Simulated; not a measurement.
# CdTe(111) slab, H on both faces (54 atoms): cheaper and dearer calculations compared, part 2 of 3

One fixed geometry of CdTe(111) slab, H on both faces (54 atoms) is solved on a ladder of settings. A setting counts as converged where the r.m.s. difference of forces stays under 1 % of the r.m.s. force.

Kohn-Sham DFT, PBE, PAW (set soft_2, large core), plane waves.

The cell: 18 Cd, 18 Te and 18 H. Caps of real hydrogen don't mimic the fractional bonds of a polar compound. Sampling is at Γ alone, for a cell whose shortest periodic width is 12 Å. Spin–orbit coupling is left out.

So far. Step 4 (Functional r2SCAN (small core, 500 eV)): Forces differ from the reference by 97 meV/Å r.m.s., 23 % of their size; the gap by +0.25 eV. It took 2.2 min and 9 cycles; the reference's time can't be set against it, since the two runs asked for unlike analyses. Step 5 (Functional LDA (small core)): Forces differ from the reference by 110 meV/Å r.m.s., 26 % of their size; the gap by -0.096 eV.

### Step 6. Functional RPBE

This functional strengthens the gradient correction of exchange, which tends to weaken binding against PBE.

This step: Kohn-Sham DFT, RPBE, PAW (set soft_2, large core), plane waves.

input.yaml

```yaml
crystal:
  lattice:
    - [13.74828, 0.0, 0.0]
    - [-6.87414, 11.90636, 0.0]
    - [0.0, 0.0, 20.03726]
  atoms:
    [... the 54 atom lines of step 2 ...]
kpoints:
  mp_grid: { grid: [1, 1, 1] }
hamiltonian:
  xc: rpbe
  pseudopotentials: { kind: paw, core: large }
scf:
  occupations: { method: fermi_dirac, width: 0.05 }
output:
  forces: true
  populations: true
  dos:
    method: { smearing: { sigma: 0.15 } }
    de: 0.1
    projected:
      site_lists:
        Cd: [Cd]
        H: [H]
        Te: [Te]
        slab: [0, 1, 2, 3, 4, 5, 6, 7, 8, 9, 10, 11, 12, 13, 14, 15, 16, 17, 18, 19, 20, 21, 22, 23, 24, 25, 26, 27, 28, 29, 30, 31, 32, 33, 34, 35]
        hydrogen: [36, 37, 38, 39, 40, 41, 42, 43, 44, 45, 46, 47, 48, 49, 50, 51, 52, 53]
  eigenvalues: true
```

The run is started by

```console
$ dft run input.yaml --threads 4 --pin off --max-ram 8192MiB --backend cpu --events-out ev --progress --plain --runs-dir out
```

Numbers of over 12 decimals in the logs are rounded to 6 here.

Output:

```text
[...]
Crystal: 54 atoms, lattice volume = 3279.939 Å³
Basis set: ecut = 420 eV, 64075 PW (Γ), exchange–correlation on 192×192×270 points (8 copies of the dense FFT grid, shifted against one another)
Bands: 297, of which v1, the nominal top of the filled ones, is band 243 counted from 1 (242 counted from 0)
Symmetry: 1 space group operations
[...]
k-points: 1
[...]
SCF iter   1: F=—  HF=-238197.280798 eV  |F-HF|=—  |Δ(HF+E_count)|=         —  Δρ=2.68e-2  dr2=5.19e1  ethr=3.10e-3  ⟨swp⟩=8.0  Hψ=1326  notcnv=0  defer=17
[...]
SCF iter  11: F=—  HF=-238183.673921 eV  |F-HF|=—  |Δ(HF+E_count)|=   6.28e-7  Δρ=1.46e-6  dr2=1.08e-7  ethr=2.06e-11  ⟨swp⟩=26.0  Hψ=2176  notcnv=0
SCF iter  12: F=-238183.673921 eV  HF=-238183.673921 eV  |F-HF|=3.03e-9  |Δ(HF+E_count)|=   1.60e-8  Δρ=3.56e-7  dr2=5.47e-9  ethr=2.06e-11  ⟨swp⟩=4.0  Hψ=940  notcnv=0
SCF 1 converged in 12 iterations: F = -238183.673921 eV  dr2 = 5.47e-9
[...]
SCF converged after 12 iterations
Free energy (F): -238183.673921 eV
[...]
Internal energy: -238183.673429 eV  (E = F + TS)
E sigma→0 (E₀):  -238183.673675 eV
Entropy (-TS):   -0.000492 eV (-0.009 meV/atom)
Fermi energy:    -0.175178 eV
[...]
Σ components = -238183.673921   (vs F -238183.673921, Δ=0.00e0)
--- Forces (eV/Å), atoms counted from 1 ---
  atom   1  Cd    -0.32191610    -0.04467790     0.99855772
  atom   2  Te     0.11211817     0.02011732    -0.53976799
  atom   3  Cd     0.10468112    -0.07309609     0.38728375
  atom   4  Te    -0.05012876     0.05819614    -0.99088040
[...]
atom  54  H     -0.02490611    -0.00596384     0.29392551
  max |Σ_I F_I| component: 3.69e-5 eV/Å
--- Band table (eV) ---
[...]
--- Löwdin populations: 54 sites ---
  site symbol       q [e]
     0     Cd     18.8856
     1     Te      6.4355
     2     Cd     18.8336
[...]
53      H      1.4337
  spilling = 0.009284 (of n_electrons = 486.000000)
```

The job ended after 37 s (4 threads of AMD EPYC 9R45, shared host; peak memory 3.2 GiB; 76 s of CPU time).

Forces differ from the reference by 48 meV/Å r.m.s., 11 % of their size; the gap by +0.065 eV.

### Step 7. Isolated slab (cell lengthened by the program)

Periodic images along the normal couple through the vacuum; this run cuts them off.

This step: Kohn-Sham DFT, PBE, PAW (set soft_2, large core), plane waves.

Edit input.yaml of step 6 so:

```diff
@@ -7,2 +7,3 @@
     [... the 54 atom lines of step 2 ...]
+  periodic: [true, true, false]
 kpoints:
@@ -10,3 +11,3 @@
 hamiltonian:
-  xc: rpbe
+  xc: pbe
   pseudopotentials: { kind: paw, core: large }
@@ -28 +29,4 @@
   eigenvalues: true
+  write_density: true
+  write_potential: true
+  volumetric_format: npy
```

Output:

```text
Warning: crystal.periodic: the lattice vector that does not repeat stood 0.000° off the slab's normal, 20.037 Å along it as the deck builds it. The run solves the slab on a vector along the normal, 40.004 Å long, with every atom where it was (on the deck's vector they left 11.94 Å outside them, and the widest stretch free of ions among them is 2.74 Å). [...]
crystal.periodic: the lattice vector that does not repeat stood 0.000° off the slab's normal, 20.037 Å along it as the deck builds it. The run solves the slab on a vector along the normal, 40.004 Å long, with every atom where it was (on the deck's vector they left 11.94 Å outside them, [...]
[...]
Crystal: 54 atoms, lattice volume = 6548.355 Å³
Basis set: ecut = 420 eV, 127777 PW (Γ), exchange–correlation on 192×192×540 points (8 copies of the dense FFT grid, shifted against one another)
Bands: 297, of which v1, the nominal top of the filled ones, is band 243 counted from 1 (242 counted from 0)
Symmetry: 1 space group operations
[...]
k-points: 1
[...]
SCF iter   1: F=—  HF=-237885.116849 eV  |F-HF|=—  |Δ(HF+E_count)|=         —  Δρ=1.83e-2  dr2=6.13e1  ethr=3.10e-3  ⟨swp⟩=12.0  Hψ=1634  notcnv=0  defer=26
[...]
SCF iter  14: F=—  HF=-237871.298557 eV  |F-HF|=—  |Δ(HF+E_count)|=   9.12e-7  Δρ=1.73e-6  dr2=2.07e-7  ethr=2.42e-10  ⟨swp⟩=2.0  Hψ=411  notcnv=0  defer=37
SCF iter  15: F=-237871.298558 eV  HF=-237871.298558 eV  |F-HF|=4.05e-8  |Δ(HF+E_count)|=   2.30e-7  Δρ=6.27e-7  dr2=5.76e-8  ethr=2.06e-11  ⟨swp⟩=51.0  Hψ=4489  notcnv=0
SCF 1 converged in 15 iterations: F = -237871.298558 eV  dr2 = 5.76e-8
[...]
SCF converged after 15 iterations
Free energy (F): -237871.298558 eV
[...]
Internal energy: -237871.296911 eV  (E = F + TS)
E sigma→0 (E₀):  -237871.297734 eV
Entropy (-TS):   -0.001646 eV (-0.030 meV/atom)
Fermi energy:    -4.702325 eV
[...]
Σ components = -237871.298558   (vs F -237871.298558, Δ=0.00e0)
--- Forces (eV/Å), atoms counted from 1 ---
  atom   1  Cd    -0.31428703    -0.04441795     1.03098277
  atom   2  Te     0.10786833     0.01798212    -0.36897928
  atom   3  Cd     0.10236282    -0.06974319     0.36280941
  atom   4  Te    -0.04465570     0.05698364    -0.99749743
[...]
atom  54  H     -0.02513069    -0.00566608     0.12997228
  max |Σ_I F_I| component: 1.42e-4 eV/Å
--- Band table (eV) ---
[...]
° read free of the cell's end (the report's vacuum.weakly_bound_levels)
--- Löwdin populations: 54 sites ---
  site symbol       q [e]
     0     Cd     18.9033
     1     Te      6.4387
     2     Cd     18.8477
[...]
53      H      1.3947
  spilling = 0.009520 (of n_electrons = 486.000000)
```

The job ended after 1.8 min (4 threads; peak memory 6.1 GiB).

The program notes that it set the height of the cell itself.

Forces differ from the reference by 23 meV/Å r.m.s., 5.6 % of their size; the energy by +9.8 meV/atom and the gap by -0.071 eV. It took 1.8 min and 15 cycles; the reference's time can't be set against it, since the two runs asked for unlike analyses.

Read from the output:

| Item | Value |
| --- | --- |
| free energy | -237871.2986 eV |
| free energy per atom | -4405.0240 eV/atom |
| SCF cycles | 15 |
| r.m.s. force component | 0.4288 eV/Å |
| longest force | 1.39 eV/Å |
| Fermi energy | -4.702 eV |
| gap (highest filled to lowest empty level) | 0.7208 eV |
| potential 4.5 Å over the upper face | 6.596 eV |
| potential 4.5 Å under the lower face | 2.808 eV |
| spilling of the projection | 0.00952 |

Length of the force by element:

```
element  coordination  atoms  mean length of the force (eV/Å)  spread   least  most
     Cd           all     18                            0.770   0.248   0.315  1.16
      H           all     18                            0.325   0.320  0.0431  1.39
     Te           all     18                            0.814   0.359   0.123  1.31
```

Löwdin charges by element (they lack the spilled electrons, 0.086 e an atom on average):

```
element  coordination  atoms  mean charge (e)  spread   least    most
     Cd           all     18             1.12  0.0316    1.08    1.16
      H           all     18           -0.197   0.196  -0.395  0.0059
     Te           all     18           -0.667   0.231  -0.906  -0.431
```

By region:

```
  region  atoms  mean length of the force (eV/Å)
    slab     36                            0.792
hydrogen     18                            0.325
```

Density of states as counts of states in windows of 1 eV (from the Fermi level), total and the larger projections:

```
from (eV)  to (eV)  total  slab  Cd d  Te p  H s  hydrogen  Cd s
      -14      -13    5.7   5.0   0.2   0.0  0.7       0.7   0.4
      -13      -12   12.3  10.8   0.7   0.0  1.5       1.5   0.4
      -12      -11    2.0   2.0   0.2   0.0  0.0       0.0   0.3
      -11      -10   16.0  15.9   2.4   0.0  0.0       0.0   1.1
      -10       -9   87.5  86.9  83.4   1.9  0.5       0.5   0.2
       -9       -8    3.9   3.8   3.6   0.1  0.1       0.1   0.0
       -8       -7   88.3  87.4  84.4   1.5  0.8       0.8   0.5
       -7       -6   14.4  10.2   0.9   6.7  3.9       3.9   1.9
       -6       -5    9.8   8.3   0.3   5.6  1.3       1.3   1.8
       -5       -4   14.4  13.6   0.4   9.9  0.5       0.5   2.6
       -4       -3   19.3  17.1   0.6  10.8  1.8       1.8   5.0
       -3       -2   32.0  30.1   1.0  28.4  0.7       0.7   0.4
       -2       -1   10.2   9.6   0.3   8.9  0.3       0.3   0.3
       -1        0   26.2  15.3   1.1  12.2  9.5       9.5   1.5
        0        1    2.0   1.4   0.0   0.6  0.1       0.1   0.7
        1        2   28.7  14.2   0.1   8.7  7.1       7.1   4.2
        2        3   22.2   7.3   0.0   3.1  1.3       1.3   3.7
        3        4   35.0   6.4   0.1   2.8  1.3       1.3   3.3
```

The stored curve holds about 342 of the 486 electrons; the rest, give or take the few that broadening carries across the Fermi level, lie in deeper levels below its range.

The levels nearest the highest filled one (over half full), pooled over k-points and spins:

```
level less the highest filled one (eV)  occupation
                                -0.267           2
                                -0.254           2
                                -0.247           2
                                -0.236           2
                               -0.0146        2.00
                                     0        2.00
                                 0.721       0.002
                                  1.64           0
                                  1.68           0
                                  1.70           0
                                  1.71           0
                                  1.74           0
```

Planar average of the electrostatic potential energy along the normal, with the Fermi level as zero, after a running mean with a triangular window 4 Å wide at its base:

```
height (Å)  potential energy (eV)
       0.0                   2.81
       1.2                   2.81
       2.2                   2.81
       3.4                   2.80
       4.6                   2.56
       5.6                   1.50
       6.8                  -1.82
       8.0                  -4.49
       9.0                  -2.53
      10.2                  -0.49
      11.4                  -2.49
      12.6                  -1.16
      13.6                   2.96
      14.8                   5.79
      16.0                   6.51
      17.0                   6.59
      18.2                   6.60
      19.4                   6.60
      20.4                   6.60
      21.6                   6.60
      22.8                   6.60
      23.9                   6.60
      25.0                   6.60
      26.2                   6.60
      27.3                   6.60
      28.4                   6.43
      29.6                   5.28
      30.8                   3.57
      31.9                   2.88
      33.0                   2.81
      34.2                   2.81
      35.3                   2.81
      36.4                   2.81
      37.6                   2.81
      38.7                   2.81
      39.9                   2.81
```

### Step 8. Cutoff 250 eV

The basis is cut, and this run measures the price in accuracy. It goes from 420 to 250 eV.

input.yaml, the sections that differ from step 7:

```yaml
crystal:
  lattice:
    - [13.74828, 0.0, 0.0]
    - [-6.87414, 11.90636, 0.0]
    - [0.0, 0.0, 20.03726]
  atoms:
    [... the 54 atom lines of step 2 ...]
output:
  forces: true
  populations: intrinsic
  dos:
    method: { smearing: { sigma: 0.08 } }
    de: 0.1
    projected:
      site_lists:
        Cd: [Cd]
        H: [H]
        Te: [Te]
        slab: [0, 1, 2, 3, 4, 5, 6, 7, 8, 9, 10, 11, 12, 13, 14, 15, 16, 17, 18, 19, 20, 21, 22, 23, 24, 25, 26, 27, 28, 29, 30, 31, 32, 33, 34, 35]
        hydrogen: [36, 37, 38, 39, 40, 41, 42, 43, 44, 45, 46, 47, 48, 49, 50, 51, 52, 53]
  eigenvalues: true
basis:
  ecutwfc: "250 eV"
# kpoints, hamiltonian, scf: as in step 7
```

Output:

```text
Warning: basis.ecutwfc = 250 eV is below the records' recommended 420 eV, and the density's cutoff is lower with it unless basis.ecutrho_ratio is high enough to keep the records' density cutoff: compare with a run at a higher cutoff
[...]
Crystal: 54 atoms, lattice volume = 3279.939 Å³
Basis set: ecut = 250 eV, 29457 PW (Γ), exchange–correlation on 144×144×216 points (8 copies of the dense FFT grid, shifted against one another)
Bands: 297, of which v1, the nominal top of the filled ones, is band 243 counted from 1 (242 counted from 0)
Symmetry: 1 space group operations
[...]
k-points: 1
[...]
SCF iter   1: F=—  HF=-237851.251566 eV  |F-HF|=—  |Δ(HF+E_count)|=         —  Δρ=3.05e-2  dr2=5.39e1  ethr=3.10e-3  ⟨swp⟩=8.0  Hψ=1281  notcnv=0  defer=11
[...]
SCF iter  11: F=-237836.686315 eV  HF=-237836.686315 eV  |F-HF|=8.79e-9  |Δ(HF+E_count)|=   9.58e-8  Δρ=9.08e-7  dr2=2.71e-8  ethr=2.06e-11  ⟨swp⟩=26.0  Hψ=1957  notcnv=0
SCF 1 converged in 11 iterations: F = -237836.686315 eV  dr2 = 2.71e-8
[...]
SCF converged after 11 iterations
Free energy (F): -237836.686315 eV
[...]
Internal energy: -237836.685446 eV  (E = F + TS)
E sigma→0 (E₀):  -237836.685881 eV
Entropy (-TS):   -0.000869 eV (-0.016 meV/atom)
Fermi energy:    -0.274058 eV
[...]
--- Forces (eV/Å), atoms counted from 1 ---
  atom   1  Cd    -0.28667441    -0.03970357     0.96509758
  atom   2  Te     0.10184654     0.01669941    -0.26618693
  atom   3  Cd     0.08815857    -0.06814499     0.27915219
  atom   4  Te    -0.04443510     0.05236366    -0.96955953
  atom   5  Cd     0.09952741    -0.13486580     0.75671358
  atom   6  Te     0.09825846     0.17840213     0.34382374
  atom   7  Cd    -0.08932003    -0.04036690     0.20584968
  atom   8  Te     0.06895776     0.09243932    -0.85454738
  atom   9  Cd     0.00032617    -0.18708406     1.06967768
  atom  10  Te    -0.15220203    -0.06832255    -0.65711905
  atom  11  Cd    -0.03580687    -0.12094748     0.55607555
  atom  12  Te    -0.03452193     0.19261314    -1.25159974
  atom  13  Cd     0.00817653    -0.00879184     0.76325610
  atom  14  Te    -0.04956852    -0.12217770    -0.37132521
[...]
atom  53  H     -0.03435737     0.01523114    -0.11568624
  atom  54  H     -0.02456576    -0.00586622     0.28125556
  max |Σ_I F_I| component: 1.15e-3 eV/Å
--- Band table (eV) ---
[...]
--- intrinsic populations: 54 sites ---
  site symbol       q [e]
     0     Cd     18.9259
     1     Te      6.5798
     2     Cd     18.8783
[...]
53      H      1.4969
  spilling = 0.000000 (of n_electrons = 486.000000)
```

Run time: 22 s. Hardware: 4 threads; peak memory 1.7 GiB.

The program notes that the cutoff lies under the one recommended for these potentials.

Forces differ from the reference by 62 meV/Å r.m.s., 15 % of their size, far over a tolerance of 1 %; the energy by +651 meV/atom. The setting is coarser than the default on purpose.

### Step 9. A run with a doubtful setting

A doubtful change is made on purpose, to see how the program answers.

This step: Kohn-Sham DFT, PBE+U, PAW (set soft_2, large core), plane waves.

input.yaml, the sections that differ from step 8:

```yaml
hamiltonian:
  xc: pbe
  pseudopotentials: { kind: paw, core: large }
  hubbard: { sites: [{ species: Cd, l: p, u_eff: 20.0 }] }
scf:
  occupations: { method: fermi_dirac, width: 0.05 }
  max_iter: 100
output:
  forces: true
# crystal, kpoints: as in step 8
# basis: removed
```

Output:

```text
Cd: projections on atomic orbitals take those of the free atom [Ar 3d10] 4s2 4p6 4d10 5s2, of charge +0.00 (hamiltonian.pseudopotentials.projection_atoms); the dataset's partial waves leave at most 1.3e-5 of an orbital's norm unspanned inside its sphere
Cd: the file doesn't list 5p, so it is added from the neutral free atom; the dataset's partial waves leave at most 1.3e-2 of an orbital's norm unspanned inside its sphere
Te: projections on atomic orbitals take those of the free atom [Kr 4d10] 5s2 5p4, of charge +0.00 (hamiltonian.pseudopotentials.projection_atoms); the dataset's partial waves leave at most 4.1e-6 of an orbital's norm unspanned inside its sphere
H: projections on atomic orbitals take those of the free atom 1s1, of charge +0.00 (hamiltonian.pseudopotentials.projection_atoms); the dataset's partial waves leave at most 1.2e-11 of an orbital's norm unspanned inside its sphere
[...]
Crystal: 54 atoms, lattice volume = 3279.939 Å³
Basis set: ecut = 420 eV, 64075 PW (Γ), exchange–correlation on 192×192×270 points (8 copies of the dense FFT grid, shifted against one another)
Bands: 297, of which v1, the nominal top of the filled ones, is band 243 counted from 1 (242 counted from 0)
Symmetry: 1 space group operations
[...]
k-points: 1
[...]
SCF iter   1: F=—  HF=-237772.108970 eV  |F-HF|=—  |Δ(HF+E_count)|=         —  Δρ=3.50e-2  dr2=8.74e1  ethr=3.10e-3  ⟨swp⟩=7.0  Hψ=1302  notcnv=0  defer=22
[...]
SCF iter  11: F=-237748.306336 eV  HF=-237748.306336 eV  |F-HF|=5.91e-9  |Δ(HF+E_count)|=   7.70e-8  Δρ=1.06e-6  dr2=4.89e-8  ethr=2.06e-11  ⟨swp⟩=3.0  Hψ=1149  notcnv=0
SCF 1 converged in 11 iterations: F = -237748.306336 eV  dr2 = 4.89e-8
[...]
SCF converged after 11 iterations
Free energy (F): -237748.306336 eV
[...]
Internal energy: -237748.305522 eV  (E = F + TS)
E sigma→0 (E₀):  -237748.305929 eV
Entropy (-TS):   -0.000814 eV (-0.015 meV/atom)
Fermi energy:    0.988051 eV
[...]
--- Forces (eV/Å), atoms counted from 1 ---
  atom   1  Cd    -0.28726824    -0.02618273     1.04581745
  atom   2  Te     0.11320758     0.02379445    -1.90454093
  atom   3  Cd     0.07613461    -0.08282674     1.93328849
  atom   4  Te    -0.09261756     0.03173245    -1.62198487
  atom   5  Cd     0.11565575    -0.16702217     0.78025592
  atom   6  Te     0.07882391     0.18655725    -1.37578457
  atom   7  Cd    -0.05964856    -0.02556216     1.91143878
  atom   8  Te     0.05543637     0.09688344    -1.47927923
  atom   9  Cd     0.04288651    -0.23376814     0.99037417
  atom  10  Te    -0.18232542    -0.02492990    -2.34845674
  atom  11  Cd    -0.04906279    -0.10964533     2.19482062
  atom  12  Te    -0.05716926     0.17763675    -1.94068054
  atom  13  Cd    -0.01384528    -0.02317413     0.70002836
  atom  14  Te    -0.02300502    -0.11641158    -2.06750675
[...]
atom  53  H     -0.02664218     0.00676463     0.42891193
  atom  54  H     -0.02924665    -0.01655961     0.44626054
  max |Σ_I F_I| component: 1.79e-4 eV/Å
Occupation matrices written to <dir>
```

Wall time 34 s (4 threads); peak memory 3.4 GiB; 60 s of CPU time.

The SCF closed, but on a changed input, so its numbers are not taken as the system's.

The fault in the input: an enormous U (hamiltonian.hubbard = {"sites": [{"species": "Cd", "l": "p", "u_eff": 20.0}]}). The fix is to take out hamiltonian.hubbard.

How far it lies from the reference, the plane-wave single point:

```
r.m.s. difference of force components : 556.4 meV/Å
longest difference of force vectors   : 1663 meV/Å
force difference over r.m.s. force    : 133 %
```

[end of part 2 of 3]

[Logs are printed without paths, hosts, clocks, repeated set-up lines and the standing remarks that a program may print on its own settings, such as how far it seeks lower states.]

[Hosts, paths, dates, database ids (printed as entryN), source tags and the programs' standing remarks are cut or masked in the printed files.]
